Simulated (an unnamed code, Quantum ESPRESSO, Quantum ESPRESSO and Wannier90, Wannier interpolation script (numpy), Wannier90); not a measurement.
**1 ML Co on Mo(001), 1 substrate layers: anomalous Hall and Nernst conductivities from Wannier functions**

How large a transverse current does the Berry curvature of 1 ML Co on Mo(001), 1 substrate layers drive, and how does it follow the filling?

Program: Quantum ESPRESSO and Wannier90. Level of theory: PBE, plane waves, spinors with spin–orbit coupling; Wannier interpolation. Results are calculated unless marked as measured.

## Step 1: Set-up

The cell holds 2 atoms: 1 Mo and 1 Co. Its edges and angles: a = 3.147 Å, b = 3.147 Å, c = 15.369 Å, α = 90.0°, β = 90.0°, γ = 90.0°. pseudomorphic film on the measured substrate lattice, hard-sphere layer spacings, unrelaxed, 14 A of vacuum. Vacuum lies along c.

 

## Step 2: Self-consistent run

Without spin–orbit coupling the anomalous Hall conductivity of a collinear magnet vanishes, so the run uses two-component states. It also sets the energy scale for the windows of the Wannier step. With the coupling on, the direction of the moments lowers the symmetry and decides which components may be finite.

Starting order: parallel moments, majority spin along (0.00, 0.00, 1.00).

File scf.in:

```
&control
  calculation = 'scf', prefix = 'w', outdir = './tmp', pseudo_dir = './pseudo'
/
&system
  ibrav = 0, nat = 2, ntyp = 2
  ecutwfc = 66
  occupations = 'smearing', smearing = 'fd', degauss = 0.003675
  nbnd = 55
  noncolin = .true., lspinorb = .true.
  starting_magnetization(2) = 0.176, angle1(2) = 0.0000, angle2(2) = 0.0000
/
&electrons
  conv_thr = 1e-09, mixing_beta = 0.4, mixing_mode = 'local-TF', electron_maxstep = 100
/
CELL_PARAMETERS angstrom
 3.14683000 0.00000000 0.00000000
 0.00000000 3.14683000 0.00000000
 0.00000000 0.00000000 15.36912400
ATOMIC_SPECIES
 Mo 1.0 Mo.upf
 Co 1.0 Co.upf
ATOMIC_POSITIONS crystal
 Mo 0.00000000 0.00000000 0.45545900
 Co 0.50000000 0.50000000 0.54454100
K_POINTS automatic
 7 7 1 0 0 0
```

Launch:

```bash
OMP_NUM_THREADS=1 mpirun -n 2 pw.x -nk 2 -in scf.in > scf.out
```

Log:

```text
[excerpt: banner, timings and solver notes left out]
Program PWSCF v.7.5 starts
     bravais-lattice index     =            0
     lattice parameter (alat)  =       5.9466  a.u.
     unit-cell volume          =    1027.0516 (a.u.)^3
     number of atoms/cell      =            2
     number of atomic types    =            2
     number of electrons       =        31.00
     number of Kohn-Sham states=           55
     kinetic-energy cutoff     =      66.0000  Ry
     charge density cutoff     =     264.0000  Ry
     scf convergence threshold =      1.0E-09
     mixing beta               =       0.4000
     number of iterations used =            8  local-TF  mixing
     Exchange-correlation= PBE
                           (   1   4   3   4   0   0   0)
     Noncollinear calculation with spin-orbit
     celldm(1)=   5.946647  celldm(2)=   0.000000  celldm(3)=   0.000000
     celldm(4)=   0.000000  celldm(5)=   0.000000  celldm(6)=   0.000000
     crystal axes: (cart. coord. in units of alat)
               a(1) = (   1.000000   0.000000   0.000000 )
               a(2) = (   0.000000   1.000000   0.000000 )
               a(3) = (   0.000000   0.000000   4.884002 )
     reciprocal axes: (cart. coord. in units 2 pi/alat)
               b(1) = (  1.000000  0.000000  0.000000 )
               b(2) = (  0.000000  1.000000  0.000000 )
               b(3) = (  0.000000  0.000000  0.204750 )
     PseudoPot. # 1 for Mo read from file:
     ./pseudo/Mo.upf
     Pseudo is Norm-conserving + core correction, Zval = 14.0
     Generated using ONCVPSP code by D. R. Hamann
     PseudoPot. # 2 for Co read from file:
     ./pseudo/Co.upf
     Pseudo is Norm-conserving + core correction, Zval = 17.0
     Generated using ONCVPSP code by D. R. Hamann
     atomic species   valence    mass     pseudopotential
     Mo               14.00     1.00000     Mo( 1.00)
     Co               17.00     1.00000     Co( 1.00)
      8 Sym. Ops. (no inversion) found
   Cartesian axes
     site n.     atom                  positions (alat units)
         1        Mo     tau(   1) = (   0.0000000   0.0000000   2.2244627  )
         2        Co     tau(   2) = (   0.5000000   0.5000000   2.6595393  )
     number of k points=    10  Fermi-Dirac smearing, width (Ry)=  0.0037
                       cart. coord. in units 2pi/alat
        k(    1) = (   0.0000000   0.0000000   0.0000000), wk =   0.0204082
        k(    2) = (   0.0000000   0.1428571   0.0000000), wk =   0.0816327
[... cut ...]
    -1.8169  -1.3269  -1.1924  -0.6327  -0.3790  -0.3020   0.0744   0.2306
     0.2759   0.6752   0.7344   0.8075   1.3010   1.4098   3.2432   3.7750
     5.5414   5.8813   6.4463   6.8149   6.9126   7.0535   7.1156   7.2926
     8.0227   8.3412   9.3360   9.6964   9.9266  10.1539  10.1627
          k = 0.2857 0.4286 0.0000 (  9282 PWs)   bands (ev):
   -95.9789 -94.3868 -61.0416 -60.7041 -60.1215 -59.6745 -58.6118 -57.6645
   -57.1670 -56.9315 -36.7404 -36.6449 -34.3871 -34.2314 -34.0550 -34.0363
    -2.9665  -2.7667  -2.6133  -2.5119  -2.4480  -2.0950  -2.0312  -1.8252
    -1.6956  -1.5543  -0.6950  -0.6098  -0.4881  -0.2336   0.2169   0.4419
     0.5476   0.7199   0.9686   1.2965   1.7827   2.3284   4.2799   4.6146
     4.7337   5.1290   6.2792   6.7937   7.5390   7.8029   8.4173   8.6626
     8.7562   8.9171   9.3062   9.4691   9.6136   9.7243  10.6430
          k = 0.4286 0.4286 0.0000 (  9283 PWs)   bands (ev):
   -95.9787 -94.3866 -61.0338 -60.6969 -60.1239 -59.6748 -58.6143 -57.6662
   -57.1668 -56.9340 -36.7612 -36.6603 -34.4236 -34.2361 -34.0788 -34.0609
    -3.2081  -2.8574  -2.6731  -2.5148  -2.4272  -1.8720  -1.8289  -1.7859
    -1.7299  -1.6354  -0.8280  -0.6986  -0.3073  -0.1460   0.5911   0.6198
     0.7067   1.4151   1.6880   2.2498   2.4650   2.8575   4.0959   4.4938
     5.4275   6.0991   7.0830   7.5217   8.4937   8.6517   8.8331   9.0097
     9.0513   9.4005   9.4468   9.7215   9.9994  10.1698  10.1774
     the Fermi energy is     0.0844 ev
!    total energy              =    -446.20923079 Ry
     estimated scf accuracy    <          9.3E-10 Ry
     smearing contrib. (-TS)   =      -0.00105718 Ry
     internal energy E=F+TS    =    -446.20817362 Ry
     The total energy is F=E-TS. E is the sum of the following terms:
     one-electron contribution =   -1323.01145795 Ry
     hartree contribution      =     659.83165803 Ry
     xc contribution           =     -76.15372058 Ry
     ewald contribution        =     293.12534688 Ry
     total magnetization       =     0.00     0.00     2.31 Bohr mag/cell
     absolute magnetization    =     2.44 Bohr mag/cell
     convergence has been achieved in  40 iterations
     XML data file, charge density, pseudopotentials, collected wavefunctions
     Called by init_run:
     Called by electrons:
     Called by c_bands:
     Called by *egterg:
     Called by h_psi:
                                        0.00s GPU  (    1126 calls)
     General routines
     Parallel routines
=------------------------------------------------------------------------------=
   JOB DONE.
=------------------------------------------------------------------------------=
=------------------------------------------------------------------------------=
   JOB DONE.
=------------------------------------------------------------------------------=
```

Run time: 5.3 min. Hardware: 2 MPI ranks of Arm Neoverse V2, shared host; 11 min of CPU time.

Numbers from this step:

| Item | Value |
| --- | --- |
| Fermi energy | 0.0844 eV |
| magnetization | 0, 0, 2.31 μB |
| absolute magnetization | 2.44 μB |

Spin moment in the sphere by atom:

```tsv
atom	x (μB)	y (μB)	z (μB)	size
Mo1	0.00	0.00	0.42	0.42
Co2	0.00	0.00	1.61	1.61
```

The run ends ferromagnetic, in the typed pattern.

## Step 3: States along a path

A path that lies mostly off the mesh serves as the test of the interpolation.

File bands.in:

```
&control
  calculation = 'bands', prefix = 'w', outdir = './tmp', pseudo_dir = './pseudo', verbosity = 'low'
/
&system
  ibrav = 0, nat = 2, ntyp = 2
  ecutwfc = 66
  occupations = 'smearing', smearing = 'fd', degauss = 0.003675
  nbnd = 55
  noncolin = .true., lspinorb = .true.
  starting_magnetization(2) = 0.176, angle1(2) = 0.0000, angle2(2) = 0.0000
/
&electrons
  conv_thr = 1e-09, mixing_beta = 0.4, mixing_mode = 'local-TF', electron_maxstep = 100, diago_full_acc = .true.
/
CELL_PARAMETERS angstrom
 3.14683000 0.00000000 0.00000000
 0.00000000 3.14683000 0.00000000
 0.00000000 0.00000000 15.36912400
ATOMIC_SPECIES
 Mo 1.0 Mo.upf
 Co 1.0 Co.upf
ATOMIC_POSITIONS crystal
 Mo 0.00000000 0.00000000 0.45545900
 Co 0.50000000 0.50000000 0.54454100
K_POINTS crystal_b
4
 0.00000000 0.00000000 0.00000000 10
 0.00000000 0.50000000 0.00000000 10
 0.50000000 0.50000000 0.00000000 10
 0.00000000 0.00000000 0.00000000 10
```

Launch:

```bash
OMP_NUM_THREADS=1 mpirun -n 2 pw.x -nk 2 -in bands.in > bands.out
```

Log:

```text
[excerpt: banner, timings and solver notes left out]
[banner, memory and clock lines left out]
     bravais-lattice index     =            0
     lattice parameter (alat)  =       5.9466  a.u.
     unit-cell volume          =    1027.0516 (a.u.)^3
     number of atoms/cell      =            2
     number of atomic types    =            2
     number of electrons       =        31.00
     number of Kohn-Sham states=           55
     kinetic-energy cutoff     =      66.0000  Ry
     charge density cutoff     =     264.0000  Ry
     Exchange-correlation= PBE
[...]
-95.9805 -94.3886 -61.0731 -60.7353 -60.1201 -59.6724 -58.6088 -57.6621
   -57.1658 -56.9278 -36.6410 -36.5730 -34.2011 -34.1783 -34.0346 -33.8581
    -5.1348  -4.9781  -3.7232  -3.2566  -2.6056  -2.2639  -1.8444  -1.8082
    -1.7650  -1.1516  -1.1412  -0.7314  -0.6767  -0.5971  -0.2150   0.3317
     0.3512   0.4628   0.7398   0.8296   1.1727   1.2639   1.8845   2.1997
     3.1960   3.5729   4.4061   4.6300   4.7244   4.9280   6.9577   7.1957
     7.7763   7.9874  10.3984  10.6178  10.6363  10.8614  11.0615
     XML data file, pseudopotentials, collected wavefunctions
                                        0.00s GPU  (     722 calls)
                                        0.00s GPU  (     722 calls)
```

The job ended after 2.9 min (2 MPI ranks; 5.9 min of CPU time).

## Step 4: States on the Wannier mesh

This interface needs every point of a uniform mesh, without symmetry, and many empty states for the outer window.

File nscf.in:

```
&control
  calculation = 'nscf', prefix = 'w', outdir = './tmp', pseudo_dir = './pseudo', verbosity = 'low'
/
&system
  ibrav = 0, nat = 2, ntyp = 2
  ecutwfc = 66
  occupations = 'smearing', smearing = 'fd', degauss = 0.003675
  nbnd = 176
  noncolin = .true., lspinorb = .true.
  starting_magnetization(2) = 0.176, angle1(2) = 0.0000, angle2(2) = 0.0000
  nosym = .true., noinv = .true.
/
&electrons
  conv_thr = 1e-09, mixing_beta = 0.4, mixing_mode = 'local-TF', electron_maxstep = 100, diago_full_acc = .true.
/
CELL_PARAMETERS angstrom
 3.14683000 0.00000000 0.00000000
 0.00000000 3.14683000 0.00000000
 0.00000000 0.00000000 15.36912400
ATOMIC_SPECIES
 Mo 1.0 Mo.upf
 Co 1.0 Co.upf
ATOMIC_POSITIONS crystal
 Mo 0.00000000 0.00000000 0.45545900
 Co 0.50000000 0.50000000 0.54454100
K_POINTS crystal
16
 0.0000000000 0.0000000000 0.0000000000 0.06250000
 0.0000000000 0.2500000000 0.0000000000 0.06250000
 0.0000000000 0.5000000000 0.0000000000 0.06250000
 ... (the rest of the uniform mesh)
```

Launch:

```bash
OMP_NUM_THREADS=1 mpirun -n 2 pw.x -nk 2 -in nscf.in > nscf.out
```

Log:

```text
[excerpt: banner, timings and solver notes left out]
[banner, memory and clock lines left out]
     bravais-lattice index     =            0
     lattice parameter (alat)  =       5.9466  a.u.
     unit-cell volume          =    1027.0516 (a.u.)^3
     number of atoms/cell      =            2
     number of atomic types    =            2
     number of electrons       =        31.00
     number of Kohn-Sham states=          176
     kinetic-energy cutoff     =      66.0000  Ry
     charge density cutoff     =     264.0000  Ry
[...]
28.7053  28.8745  28.9058  29.0779  29.3352  29.3963  29.5465  29.5663
    29.6476  29.8005  30.1551  30.2982  30.7096  30.7833  31.0353  31.1224
    31.2353  31.4806  31.6044  31.7568  31.8531  31.9327  31.9984  32.1380
    32.4929  32.7053  32.7475  32.7901  33.0061  33.0287  33.1830  33.4459
    33.7860  33.8911  34.0296  34.0650  34.2988  34.5267  34.8801  34.8975
     the Fermi energy is     0.0125 ev
     (compare with:     0.0844 eV, computed in scf)
     XML data file, pseudopotentials, collected wavefunctions
                                        0.00s GPU  (     434 calls)
                                        0.00s GPU  (     434 calls)
```

It took 8.6 min on 2 MPI ranks.

## Step 5: The interface to Wannier90

Overlaps between neighbouring points give spreads and the position operator; the spin matrices serve the spin current.

File pw2wan.in:

```
&inputpp
  outdir = './tmp', prefix = 'w', seedname = 'w'
  write_mmn = .true., write_amn = .true., write_spn = .true., spn_formatted = .true.
/
```

Launch:

```bash
OMP_NUM_THREADS=1 mpirun -n 2 pw2wannier90.x -in pw2wan.in > pw2wannier90.out
```

Log:

```text
[excerpt: banner, timings and solver notes left out]
[banner, memory and clock lines left out]
     Reading nscf_save data
     ./tmp/w.save/
     IMPORTANT: XC functional enforced from input :
     Exchange-correlation= PBE
                           (   1   4   3   4   0   0   0)
     Any further DFT definition will be discarded
     Please, verify this is what you really want
     Reading collected, re-writing distributed wavefunctions
      Spin CASE ( non-collinear )
  Wannier mode is: standalone
  -----------------
  *** Reading nnkp
  -----------------
[...]
0.000000    0.000000    2.224468  1  1  1    1.000000
[... cut ...]
  *** Compute  A projections
  Number of local k points =       16
  AMN calculated
  ---------------
  *** Compute  M
  ---------------
  Number of local k points =       16
  MMN calculated
  ------------------
  *** Compute  Spin
  ------------------
  Number of local k points =       16
  SPIN calculated
  *** Orbital terms are not computed
  *** SHC terms are not computed
  ----------------
  *** Write bands
  ----------------
  *** Plot info is not printed
  *** Parity info is not printed
  ------------
  *** Stop pp
  ------------
     Internal routines:
     Internal routines:
```

The job ended after 51 s (2 MPI ranks).

## Step 6: Wannier90

Wannier90 first disentangles the subspace, then fixes the gauge.

File w.win:

```
num_wann = 36
num_bands = 160
exclude_bands = 1-16
dis_win_max = 33.53
dis_froz_max = 3.08
dis_num_iter = 200
dis_conv_tol = 1e-7
dis_mix_ratio = 0.8
num_iter = 200
conv_tol = 1e-6
conv_window = 4
num_print_cycles = 50
guiding_centres = true
spinors = true
spn_formatted = true
write_u_matrices = true
begin projections
f=0.000000,0.000000,0.455459:s;p;d
f=0.500000,0.500000,0.544541:s;p;d
end projections
begin unit_cell_cart
ang
 3.14683000 0.00000000 0.00000000
 0.00000000 3.14683000 0.00000000
 0.00000000 0.00000000 15.36912400
end unit_cell_cart
begin atoms_frac
Mo 0.00000000 0.00000000 0.45545900
Co 0.50000000 0.50000000 0.54454100
end atoms_frac
mp_grid = 4 4 1
begin kpoints
 0.0000000000 0.0000000000 0.0000000000
 0.0000000000 0.2500000000 0.0000000000
 0.0000000000 0.5000000000 0.0000000000
 ... (the rest of the uniform mesh)
end kpoints
```

Launch:

```bash
OMP_NUM_THREADS=1 mpirun -n 2 wannier90.x w > wannier90.out
```

Log:

```text
[excerpt: banners, tables of k-points and intermediate centres left out]
                                    SYSTEM
                                    ------
                              Lattice Vectors (Ang)
                    a_1     3.146830   0.000000   0.000000
                    a_2     0.000000   3.146830   0.000000
                    a_3     0.000000   0.000000  15.369124
                   Unit Cell Volume:     152.19335  (Ang^3)
                        Reciprocal-Space Vectors (Ang^-1)
                    b_1     1.996671   0.000000   0.000000
                    b_2     0.000000   1.996671   0.000000
                    b_3     0.000000   0.000000   0.408819
 *----------------------------------------------------------------------------*
 |   Site       Fractional Coordinate          Cartesian Coordinate (Ang)     |
 +----------------------------------------------------------------------------+
 | mo   1   0.00000   0.00000   0.45546   |    0.00000   0.00000   7.00001    |
 | co   1   0.50000   0.50000   0.54454   |    1.57342   1.57342   8.36912    |
 *----------------------------------------------------------------------------*
                                ------------
                                K-POINT GRID
[... cut ...]
  WF centre and spread   18  (  0.138515, -0.105266,  6.952333 )     1.08643046
  WF centre and spread   19  (  1.040546,  2.038299, -6.208671 )     1.32844152
  WF centre and spread   20  (  0.955208,  1.953004, -6.258298 )     1.29277373
  WF centre and spread   21  (  1.573352,  1.573484,  7.357985 )     1.08965090
  WF centre and spread   22  (  1.573362,  1.573830,  7.332575 )     1.09256655
  WF centre and spread   23  (  2.248668,  1.792943, -6.210029 )     1.32687533
  WF centre and spread   24  (  2.222785,  1.899953, -6.258208 )     1.29207488
  WF centre and spread   25  (  1.439569,  0.875201, -6.210153 )     1.32935316
  WF centre and spread   26  (  1.544739,  0.844669, -6.260006 )     1.29326937
  WF centre and spread   27  (  1.572616,  1.573923, -6.961163 )     0.46921193
  WF centre and spread   28  (  1.572651,  1.573144, -6.947702 )     0.54599658
  WF centre and spread   29  (  1.575218,  1.574192, -7.046404 )     0.42641918
  WF centre and spread   30  (  1.574466,  1.574977, -7.055145 )     0.44481573
  WF centre and spread   31  (  1.572843,  1.570541, -7.046280 )     0.42611690
  WF centre and spread   32  (  1.573124,  1.565299, -7.054317 )     0.44257646
  WF centre and spread   33  (  1.553487,  1.604510, -6.992663 )     0.48111144
  WF centre and spread   34  (  1.567180,  1.631084, -6.990383 )     0.54644433
  WF centre and spread   35  (  1.592157,  1.546086, -6.981767 )     0.45208515
  WF centre and spread   36  (  1.579063,  1.530472, -6.976819 )     0.48557849
  Sum of centres and spreads ( 28.341374, 28.288359, 31.864544 )    37.98261636
         Spreads (Ang^2)       Omega I      =    30.971476989
        ================       Omega D      =     0.019172641
                               Omega OD     =     6.991966731
    Final Spread (Ang^2)       Omega Total  =    37.982616361
 Writing checkpoint file w.chk... done
 *---------------------------------------------------------------------------*
 |                               PLOTTING                                    |
 *---------------------------------------------------------------------------*
 *===========================================================================*
 *===========================================================================*
 All done: wannier90 exiting
```

Wannier90's subspace iteration was stopped at its cap, which is common practice; the check of the interpolation is the first test of the model.

This step gave:

| Item | Value |
| --- | --- |
| gauge-invariant spread | 30.97 Å² |
| diagonal spread | 0.01917 Å² |
| off-diagonal spread | 6.992 Å² |
| total spread | 37.98 Å² |

(Part 1 of 3 ends here.)

[Logs and program files are shortened in this print: banners, set-up blocks, solver, clock and traceback lines can be left out without a mark of their own.]

[Logs are printed without paths, hosts, clocks, repeated set-up lines and the standing remarks that a program may print on its own settings, such as how far it seeks lower states.]

[Hosts, paths, dates, database ids (printed as entryN), source tags and the programs' standing remarks are cut or masked in the printed files.]

[Where a cell is said to come from a database of computed structures, the database is the Materials Project.]

[Lattice constants of own cells that a recipe calls measured were typed without a cited source.]
